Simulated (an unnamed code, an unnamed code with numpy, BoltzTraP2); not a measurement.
# TlAgCl2 (invented, alpha-NaFeO2 type): band edges, effective masses and transport, part 2 of 2

How do electrons and holes move in TlAgCl2 (invented, alpha-NaFeO2 type)? Find the band edges, their curvature and the transport coefficients against doping.

unnamed code; DFT PBEsol, scalar-relativistic, plane waves, PAW.

So far. Step 6 (Band mesh and path): The path shows an indirect gap of 1.87 eV (valence top between Γ and S0, conduction bottom at T). The least direct gap is 2.31 eV. Step 9 (Effective masses): The refined gap is 1.869 eV, 36 meV under the value on the ground-state mesh, which misses an extremum. Spin–orbit coupling is left out, and with these heavy atoms it can move the edges and change the masses.

## (10) Boltzmann transport at constant relaxation time

Boltzmann transport with one relaxation time: doping only moves the chemical potential, and τ drops out of the Seebeck and Hall coefficients.

This step: DFT PBEsol, scalar-relativistic, plane waves, PAW (unnamed code with numpy post-processing).

This step gave:

```
hole density-of-states mass at 300 K     : 2.99 m_e, all valleys
electron density-of-states mass at 300 K : 0.313 m_e, all valleys; rough where light
gap used                                 : 1.869 eV
```

Rigid bands, constant relaxation time; rows that the mesh does not resolve are left out; y agrees with x. Transport, by row, the first 40 of 48 rows:

| T (K) | doping (cm^-3, + holes) | mu - E_VBM (eV) | S x (uV/K) | S z (uV/K) | sigma/tau x (1/(Ω m s)) | sigma/tau z (1/(Ω m s)) | kappa_e/tau x (W/(m K s)) | kappa_e/tau z (W/(m K s)) | S² sigma/tau x (W/(m K² s)) | S² sigma/tau z (W/(m K² s)) | R_H, B along z (cm³/C) | Lorenz number (1e-8 V²/K²) | conductivity mass (m_e) | minority/majority carriers | mean S with tau ~ 1/DOS (uV/K) |
| --- | --- | --- | --- | --- | --- | --- | --- | --- | --- | --- | --- | --- | --- | --- | --- |
| 300 | -1.00e21 | 2.255 | -36 | -34.9 | 5.17e19 | 6.21e19 | 3.69e14 | 4.43e14 | 6.70e10 | 7.56e10 | -0.00649 | 2.38 | 0.511 | 1.70e-39 | -15.6 |
| 300 | -3.00e20 | 2.1 | -71.4 | -71.4 | 1.78e19 | 2.18e19 | 1.23e14 | 1.48e14 | 9.10e10 | 1.11e11 | -0.0216 | 2.28 | 0.441 | 2.30e-36 | -34.5 |
| 300 | -1.00e20 | 2.021 | -111.6 | -115.4 | 6.67e18 | 7.99e18 | 4.89e13 | 5.79e13 | 8.32e10 | 1.06e11 | -0.0649 | 2.43 | 0.396 | 1.40e-34 | -11.6 |
| 300 | -3.00e19 | 1.957 | -143.1 | -148.1 | 2.29e18 | 2.64e18 | 1.93e13 | 2.28e13 | 4.68e10 | 5.78e10 | -0.213 | 2.84 | 0.352 | 5.70e-33 | -34.4 |
| 300 | -1.00e19 | 1.907 | -189.3 | -193.2 | 8.17e17 | 9.27e17 | 6.61e12 | 7.73e12 | 2.93e10 | 3.46e10 | -0.632 | 2.72 | 0.33 | 1.20e-31 | -107 |
| 300 | -3.00e18 | 1.864 | -272.5 | -276.1 | 2.52e17 | 2.84e17 | 1.90e12 | 2.21e12 | 1.87e10 | 2.16e10 | -2.1 | 2.55 | 0.322 | 2.10e-30 | -197.5 |
| 300 | -1.00e18 | 1.832 | -361.1 | -364.6 | 8.46e16 | 9.51e16 | 6.22e11 | 7.23e11 | 1.10e10 | 1.26e10 | -6.3 | 2.48 | 0.32 | 2.20e-29 | -287.1 |
| 300 | -1.00e17 | 1.771 | -556.8 | -560.3 | 8.49e15 | 9.53e15 | 6.17e10 | 7.15e10 | 2.63e9 | 2.99e9 | -63 | 2.45 | 0.319 | 2.30e-27 | -482.8 |
| 300 | 1.00e17 | 0.1853 | 864.4 | 864.8 | 3.70e15 | 4.68e15 | 2.44e10 | 3.10e10 | 2.77e9 | 3.50e9 | 50.3 | 2.2 | 0.7 | 2.30e-27 | 766.5 |
| 300 | 1.00e18 | 0.1258 | 666.1 | 666.5 | 3.70e16 | 4.68e16 | 2.44e11 | 3.10e11 | 1.64e10 | 2.08e10 | 5.03 | 2.2 | 0.7 | 2.30e-29 | 568.2 |
| 300 | 3.00e18 | 0.0972 | 571.7 | 572 | 1.11e17 | 1.40e17 | 7.32e11 | 9.29e11 | 3.63e10 | 4.59e10 | 1.68 | 2.2 | 0.7 | 2.60e-30 | 473.8 |
| 300 | 1.00e19 | 0.0657 | 468.7 | 469.1 | 3.70e17 | 4.67e17 | 2.43e12 | 3.09e12 | 8.12e10 | 1.03e11 | 0.502 | 2.2 | 0.701 | 2.30e-31 | 371 |
| 300 | 3.00e19 | 0.0363 | 376.4 | 376.8 | 1.11e18 | 1.40e18 | 7.26e12 | 9.21e12 | 1.57e11 | 1.98e11 | 0.167 | 2.19 | 0.703 | 2.40e-32 | 279.2 |
| 300 | 1.00e20 | 0.0017 | 279.9 | 280.5 | 3.65e18 | 4.61e18 | 2.37e13 | 3.00e13 | 2.86e11 | 3.63e11 | 0.0496 | 2.17 | 0.71 | 1.90e-33 | 185 |
| 300 | 3.00e20 | -0.035 | 201.2 | 201.8 | 1.07e19 | 1.35e19 | 6.69e13 | 8.47e13 | 4.32e11 | 5.50e11 | 0.0161 | 2.09 | 0.728 | 1.50e-34 | 115.7 |
| 300 | 1.00e21 | -0.0875 | 125.3 | 125.7 | 3.36e19 | 4.26e19 | 1.97e14 | 2.49e14 | 5.28e11 | 6.74e11 | 0.00456 | 1.95 | 0.77 | 6.10e-36 | 78.8 |
| 600 | -1.00e21 | 2.245 | -70.7 | -68.4 | 5.07e19 | 6.06e19 | 6.83e14 | 8.06e14 | 2.53e11 | 2.84e11 | -0.00652 | 2.24 | 0.522 | 7.10e-20 | -32.1 |
| 600 | -3.00e20 | 2.082 | -128.1 | -127.6 | 1.73e19 | 2.10e19 | 2.23e14 | 2.64e14 | 2.83e11 | 3.41e11 | -0.0218 | 2.13 | 0.457 | 5.60e-18 | -54.2 |
| 600 | -1.00e20 | 1.986 | -189.6 | -191.8 | 6.26e18 | 7.52e18 | 8.58e13 | 1.01e14 | 2.25e11 | 2.77e11 | -0.0655 | 2.26 | 0.422 | 1.10e-16 | -65.7 |
| 600 | -3.00e19 | 1.903 | -263 | -267.2 | 2.01e18 | 2.38e18 | 3.03e13 | 3.54e13 | 1.39e11 | 1.70e11 | -0.219 | 2.5 | 0.396 | 1.80e-15 | -124.8 |
| 600 | -1.00e19 | 1.838 | -342 | -346.9 | 6.93e17 | 8.14e17 | 1.09e13 | 1.27e13 | 8.10e10 | 9.79e10 | -0.655 | 2.61 | 0.384 | 1.90e-14 | -205 |
| 600 | -3.00e18 | 1.772 | -438.8 | -444 | 2.11e17 | 2.47e17 | 3.35e12 | 3.91e12 | 4.06e10 | 4.86e10 | -2.18 | 2.65 | 0.38 | 2.20e-13 | -303.1 |
| 600 | -1.00e18 | 1.714 | -531.3 | -536.6 | 7.06e16 | 8.25e16 | 1.13e12 | 1.32e12 | 1.99e10 | 2.38e10 | -6.54 | 2.66 | 0.378 | 2.10e-12 | -396.1 |
| 600 | -1.00e17 | 1.595 | -728.7 | -734 | 7.07e15 | 8.26e15 | 1.13e11 | 1.32e11 | 3.75e9 | 4.45e9 | -65.4 | 2.66 | 0.377 | 2.10e-10 | -593.8 |
| 600 | 1.00e17 | 0.4418 | 965.7 | 965.1 | 3.26e15 | 4.13e15 | 3.00e10 | 3.70e10 | 3.04e9 | 3.84e9 | 45.3 | 1.52 | 0.794 | 2.10e-10 | 898.3 |
| 600 | 1.00e18 | 0.3227 | 767.3 | 766.7 | 3.26e16 | 4.13e16 | 3.00e11 | 3.70e11 | 1.92e10 | 2.43e10 | 4.53 | 1.52 | 0.794 | 2.10e-12 | 700 |
| 600 | 3.00e18 | 0.2659 | 672.7 | 672.1 | 9.78e16 | 1.24e17 | 9.01e11 | 1.11e12 | 4.43e10 | 5.59e10 | 1.51 | 1.52 | 0.794 | 2.30e-13 | 605.4 |
| 600 | 1.00e19 | 0.2035 | 569 | 568.5 | 3.26e17 | 4.12e17 | 3.00e12 | 3.70e12 | 1.06e11 | 1.33e11 | 0.452 | 1.52 | 0.794 | 2.10e-14 | 502.1 |
| 600 | 3.00e19 | 0.1462 | 474.7 | 474.1 | 9.77e17 | 1.24e18 | 8.98e12 | 1.11e13 | 2.20e11 | 2.78e11 | 0.151 | 1.52 | 0.795 | 2.30e-15 | 408.5 |
| 600 | 1.00e20 | 0.0822 | 372 | 371.4 | 3.24e18 | 4.10e18 | 2.97e13 | 3.66e13 | 4.49e11 | 5.66e11 | 0.0449 | 1.51 | 0.799 | 2.00e-16 | 308.5 |
| 600 | 3.00e20 | 0.0205 | 280.1 | 279.3 | 9.60e18 | 1.22e19 | 8.75e13 | 1.08e14 | 7.53e11 | 9.49e11 | 0.0148 | 1.5 | 0.809 | 2.00e-17 | 223.9 |
| 600 | 1.00e21 | -0.0576 | 182.6 | 181.4 | 3.08e19 | 3.90e19 | 2.80e14 | 3.43e14 | 1.03e12 | 1.28e12 | 0.00422 | 1.5 | 0.839 | 1.30e-18 | 146.8 |
| 900 | -1.00e21 | 2.228 | -102.1 | -98.3 | 4.91e19 | 5.83e19 | 9.38e14 | 1.08e15 | 5.12e11 | 5.64e11 | -0.00657 | 2.1 | 0.54 | 3.60e-13 | -47.3 |
| 900 | -3.00e20 | 2.05 | -172.6 | -170.8 | 1.65e19 | 1.98e19 | 3.04e14 | 3.53e14 | 4.91e11 | 5.78e11 | -0.022 | 2.02 | 0.48 | 1.20e-11 | -81.1 |
| 900 | -1.00e20 | 1.934 | -247.4 | -247.4 | 5.83e18 | 7.00e18 | 1.11e14 | 1.28e14 | 3.57e11 | 4.28e11 | -0.0661 | 2.09 | 0.453 | 1.60e-10 | -122.8 |
| 900 | -3.00e19 | 1.827 | -338.1 | -339.3 | 1.81e18 | 2.17e18 | 3.60e13 | 4.14e13 | 2.07e11 | 2.49e11 | -0.221 | 2.17 | 0.438 | 2.10e-9 | -200.3 |
| 900 | -1.00e19 | 1.738 | -427.6 | -429.1 | 6.13e17 | 7.30e17 | 1.24e13 | 1.42e13 | 1.12e11 | 1.35e11 | -0.664 | 2.21 | 0.432 | 2.00e-8 | -286.5 |
| 900 | -3.00e18 | 1.643 | -529.2 | -531 | 1.85e17 | 2.20e17 | 3.76e12 | 4.32e12 | 5.18e10 | 6.20e10 | -2.21 | 2.23 | 0.43 | 2.30e-7 | -387.1 |
| 900 | -1.00e18 | 1.557 | -623.3 | -625 | 6.17e16 | 7.35e16 | 1.26e12 | 1.45e12 | 2.40e10 | 2.87e10 | -6.64 | 2.24 | 0.429 | 2.00e-6 | -480.9 |
| 900 | -1.00e17 | 1.378 | -821.1 | -822.9 | 6.18e15 | 7.35e15 | 1.30e11 | 1.49e11 | 4.17e9 | 4.98e9 | -66.4 | 2.3 | 0.429 | 2.00e-4 | -678.9 |

Mean of the diagonal. The Seebeck coefficient by p-type doping:

| p-type doping (cm^-3) | 300 K (μV/K) | 600 K (μV/K) | 900 K (μV/K) |
| --- | --- | --- | --- |
| 1.0e17 | 864 | 966 | 1003 |
| 1.0e18 | 666 | 767 | 806 |
| 3.0e18 | 572 | 672 | 711 |
| 1.0e19 | 469 | 569 | 607 |
| 3.0e19 | 376 | 474 | 512 |
| 1.0e20 | 280 | 372 | 409 |
| 3.0e20 | 201 | 280 | 315 |
| 1.0e21 | 126 | 182 | 212 |

The density of states has structure finer than the step of the table below, so its rows give means over 0.2 eV, whole bins alone (the curve runs from -1.5 to 3.36 eV). Peaks (eV: height): -0.74: 6.33, -0.50: 7.72, 2.94: 2.98.

Density of states against energy, zero at the valence-band maximum; means over each step:

energy (eV), density of states (states/eV/cell) and a bar:
```
     -1.4       2.50 ##############
     -1.2       0.71 ####
     -1.0       2.36 #############
     -0.8       5.38 ##############################
     -0.6       4.89 ###########################
     -0.4       4.10 #######################
     -0.2       2.88 ################
      0.0       0.51 ###
      0.2       0.00 
      0.4       0.00 
      0.6       0.00 
      0.8       0.00 
      1.0       0.00 
      1.2       0.00 
      1.4       0.00 
      1.6       0.00 
      1.8       0.00 
      2.0       0.14 #
      2.2       0.49 ###
      2.4       0.83 #####
      2.6       1.29 #######
      2.8       2.28 #############
      3.0       2.57 ##############
      3.2       1.47 ########
```

Settings: bands on 18×18×18 points, 3239 star functions (5 a point), sums on 120×120×120; no shift of the gap.

The thermal density-of-states mass of electrons, 0.31 mₑ, agrees with 0.30 mₑ from the curvature and the valley count.

## (11) BoltzTraP2

A public code on the same bands checks the own sums.

This step: DFT PBEsol, scalar-relativistic, plane waves, PAW; rigid bands, constant relaxation time (BoltzTraP2 26.3.1).

Run with:

```sh
$ btp2 -vv -n 2 interpolate -m 3 -e -0.1 -E 0.1 boltztrap.boltztrap
$ btp2 -vv -n 2 integrate interpolation.bt2 200:900:200
```

Elapsed: 6.1 s, on 2 threads of Intel Xeon Platinum 8488C (Sapphire Rapids), shared host; peak memory 1.1 GiB.

Resolved: 1.6 or more steps of the interpolation mesh to the thermal or Fermi wavevector, and some 400 points in the thermal shell; interpolated between the rows of .condtens and .halltens to the stated doping; y agrees with x. Transport, by row, the first 40 of 48 rows:

| T (K) | doping (cm^-3, + holes) | mu - E_VBM (eV) | S x (uV/K) | S z (uV/K) | sigma/tau x (1/(Ω m s)) | sigma/tau z (1/(Ω m s)) | kappa_e/tau x (W/(m K s)) | kappa_e/tau z (W/(m K s)) | R_H xyz, B along z (cm³/C) | resolved by the mesh |
| --- | --- | --- | --- | --- | --- | --- | --- | --- | --- | --- |
| 200 | -1.00e21 | 2.256 | -16.7 | -23.5 | 5.26e19 | 6.34e19 | 2.48e14 | 2.97e14 | -0.00642 | yes |
| 200 | -3.00e20 | 2.104 | -48.1 | -49.6 | 1.86e19 | 2.20e19 | 8.10e13 | 1.04e14 | -0.0211 | no |
| 200 | -1.00e20 | 2.028 | -69.1 | -80.4 | 6.71e18 | 8.20e18 | 3.43e13 | 3.92e13 | -0.0654 | no |
| 200 | -3.00e19 | 1.97 | -101.6 | -98.6 | 2.30e18 | 2.70e18 | 1.37e13 | 1.57e13 | -0.218 | no |
| 200 | -1.00e19 | 1.919 | -122 | -125.1 | 8.88e17 | 9.72e17 | 3.96e12 | 4.62e12 | -0.6 | no |
| 200 | -1.00e18 | 1.859 | -290.7 | -296.8 | 9.33e16 | 9.92e16 | 3.63e11 | 4.01e11 | -5.9 | no |
| 200 | 1.00e18 | 0.0703 | 589.4 | 587.6 | 3.88e16 | 4.97e16 | 1.81e11 | 2.32e11 | 5.26 | no |
| 200 | 1.00e19 | 0.0298 | 393.4 | 391.7 | 3.87e17 | 4.95e17 | 1.82e12 | 2.32e12 | 0.524 | no |
| 200 | 3.00e19 | 0.0091 | 303.7 | 302.2 | 1.16e18 | 1.48e18 | 5.46e12 | 6.96e12 | 0.174 | no |
| 200 | 1.00e20 | -0.0172 | 214.8 | 213.3 | 3.82e18 | 4.87e18 | 1.81e13 | 2.31e13 | 0.051 | no |
| 200 | 3.00e20 | -0.0478 | 149.8 | 149.1 | 1.11e19 | 1.40e19 | 5.18e13 | 6.64e13 | 0.0164 | no |
| 200 | 1.00e21 | -0.094 | 93.4 | 94.9 | 3.43e19 | 4.34e19 | 1.49e14 | 1.89e14 | 0.00468 | yes |
| 400 | -1.00e21 | 2.252 | -46.5 | -46.5 | 5.15e19 | 6.20e19 | 4.82e14 | 5.72e14 | -0.0065 | yes |
| 400 | -3.00e20 | 2.096 | -92.4 | -91.7 | 1.77e19 | 2.16e19 | 1.57e14 | 1.91e14 | -0.0217 | yes |
| 400 | -1.00e20 | 2.011 | -139.2 | -143 | 6.52e18 | 7.87e18 | 6.35e13 | 7.42e13 | -0.0654 | no |
| 400 | -3.00e19 | 1.942 | -188.3 | -194.9 | 2.19e18 | 2.55e18 | 2.41e13 | 2.83e13 | -0.215 | no |
| 400 | -1.00e19 | 1.889 | -247.5 | -255.2 | 7.81e17 | 8.91e17 | 8.74e12 | 1.02e13 | -0.635 | no |
| 400 | -1.00e18 | 1.8 | -425.6 | -433.8 | 8.14e16 | 9.15e16 | 8.82e11 | 1.03e12 | -6.26 | no |
| 400 | 1.00e18 | 0.1878 | 714.2 | 713.9 | 3.53e16 | 4.48e16 | 2.71e11 | 3.45e11 | 4.85 | yes |
| 400 | 1.00e19 | 0.1081 | 516.3 | 516 | 3.53e17 | 4.48e17 | 2.71e12 | 3.44e12 | 0.484 | yes |
| 400 | 3.00e19 | 0.0695 | 422.8 | 422.5 | 1.06e18 | 1.34e18 | 8.08e12 | 1.03e13 | 0.161 | yes |
| 400 | 1.00e20 | 0.0255 | 322.6 | 322.4 | 3.50e18 | 4.43e18 | 2.65e13 | 3.36e13 | 0.0479 | yes |
| 400 | 3.00e20 | -0.0188 | 236.1 | 236.2 | 1.03e19 | 1.30e19 | 7.62e13 | 9.65e13 | 0.0157 | yes |
| 400 | 1.00e21 | -0.0791 | 149.1 | 149.3 | 3.26e19 | 4.14e19 | 2.33e14 | 2.93e14 | 0.00447 | yes |
| 600 | -1.00e21 | 2.245 | -70.5 | -68.5 | 5.07e19 | 6.08e19 | 6.84e14 | 8.04e14 | -0.00652 | yes |
| 600 | -3.00e20 | 2.082 | -128.5 | -127.5 | 1.72e19 | 2.09e19 | 2.23e14 | 2.65e14 | -0.0218 | yes |
| 600 | -1.00e20 | 1.986 | -189.5 | -191.5 | 6.24e18 | 7.53e18 | 8.61e13 | 1.01e14 | -0.0657 | yes |
| 600 | -3.00e19 | 1.903 | -262.4 | -267.2 | 2.01e18 | 2.38e18 | 3.05e13 | 3.53e13 | -0.218 | yes |
| 600 | -1.00e19 | 1.838 | -341 | -347 | 6.95e17 | 8.16e17 | 1.09e13 | 1.26e13 | -0.653 | yes |
| 600 | -1.00e18 | 1.714 | -530.1 | -536.9 | 7.10e16 | 8.27e16 | 1.13e12 | 1.31e12 | -6.5 | yes |
| 600 | 1.00e18 | 0.3228 | 767.2 | 766.4 | 3.26e16 | 4.13e16 | 3.00e11 | 3.71e11 | 4.53 | yes |
| 600 | 1.00e19 | 0.2035 | 569 | 568.2 | 3.26e17 | 4.13e17 | 3.00e12 | 3.71e12 | 0.453 | yes |
| 600 | 3.00e19 | 0.1462 | 474.6 | 473.8 | 9.76e17 | 1.24e18 | 8.99e12 | 1.11e13 | 0.151 | yes |
| 600 | 1.00e20 | 0.0822 | 372 | 371.2 | 3.24e18 | 4.10e18 | 2.97e13 | 3.68e13 | 0.0449 | yes |
| 600 | 3.00e20 | 0.0206 | 280 | 279.2 | 9.60e18 | 1.22e19 | 8.76e13 | 1.08e14 | 0.0148 | yes |
| 600 | 1.00e21 | -0.0576 | 182.6 | 181.4 | 3.08e19 | 3.90e19 | 2.81e14 | 3.44e14 | 0.00423 | yes |
| 800 | -1.00e21 | 2.235 | -92 | -88.9 | 4.97e19 | 5.92e19 | 8.60e14 | 9.95e14 | -0.00655 | yes |
| 800 | -3.00e20 | 2.062 | -159.1 | -157.5 | 1.67e19 | 2.02e19 | 2.79e14 | 3.27e14 | -0.0219 | yes |
| 800 | -1.00e20 | 1.953 | -230 | -230.6 | 5.96e18 | 7.18e18 | 1.04e14 | 1.21e14 | -0.066 | yes |
| 800 | -3.00e19 | 1.855 | -316.4 | -318.8 | 1.87e18 | 2.24e18 | 3.44e13 | 3.97e13 | -0.22 | yes |

Where its mesh resolves the carriers it lies within 1 µV/K of the own sums, in the mean over directions.

## (12) Summary of results

```json
{
  "gap": "1.869 eV, indirect",
  "valence-band maximum": "Γ–S0 at 0.66",
  "conduction-band minimum": "T",
  "electron masses (mₑ)": "0.273, 0.318, 0.318",
  "hole masses (mₑ)": "0.333, 1.01, 1.06",
  "hole valleys": "6",
  "Seebeck coefficient at 300 K, n-type 1e19 cm⁻³ (x, y, z)": "-189, -189, -193 µV/K",
  "Seebeck coefficient at 300 K, p-type 1e19 cm⁻³ (x, y, z)": "469, 469, 469 µV/K"
}
```

**Reading.** TlAgCl2 (invented, alpha-NaFeO2 type) has an indirect gap of 1.87 eV at this level, from Γ–S0 at 0.66 to T, with conductivity masses of 0.30 mₑ (from the curvature) for electrons and 0.61 mₑ for holes. A second conduction valley lies only 0.121 eV higher and fills at high doping or temperature. At 1e20 cm⁻³ and 300 K the power factor over τ is larger for holes, by a factor of 3.4; equal relaxation times are assumed, which favours heavy bands. BoltzTraP2 and the finer own interpolation differ by 0 µV/K in the median over 12 shared points, 1 at most. Between 1e17 and 1e18 cm⁻³ the Seebeck coefficient of holes falls by 198 µV/K, the (k/e) ln 10 = 198 µV/K a decade of a non-degenerate gas. At 300 K and 1e18 cm⁻³ the holes give a Lorenz number of 2.20e-8 V²/K², against 1.86e-8 for one parabolic band: non-parabolic or further bands raise it, and so does an edge that the interpolation resolves poorly, so the value is rough. At 300 K and 1e18 cm⁻³ the electrons give a Lorenz number of 2.48e-8 V²/K², against 1.86e-8 for one parabolic band: non-parabolic or further bands raise it, and so does an edge that the interpolation resolves poorly, so the value is rough. Semilocal functionals usually give gaps that are too small, and light masses that are too light along with them. Spin–orbit coupling is left out, which can shift and split bands of the heavier elements. The structure was built on a prototype and is not known to exist; its stability against other structures was not tested.

[Launcher and loader lines and one remark on files are left out of these logs.]

[Logs are printed without paths, hosts, clocks, repeated set-up lines and the standing remarks that a program may print on its own settings, such as how far it seeks lower states.]

[Hosts, paths, dates, database ids (printed as entryN), source tags and the programs' standing remarks are cut or masked in the printed files.]
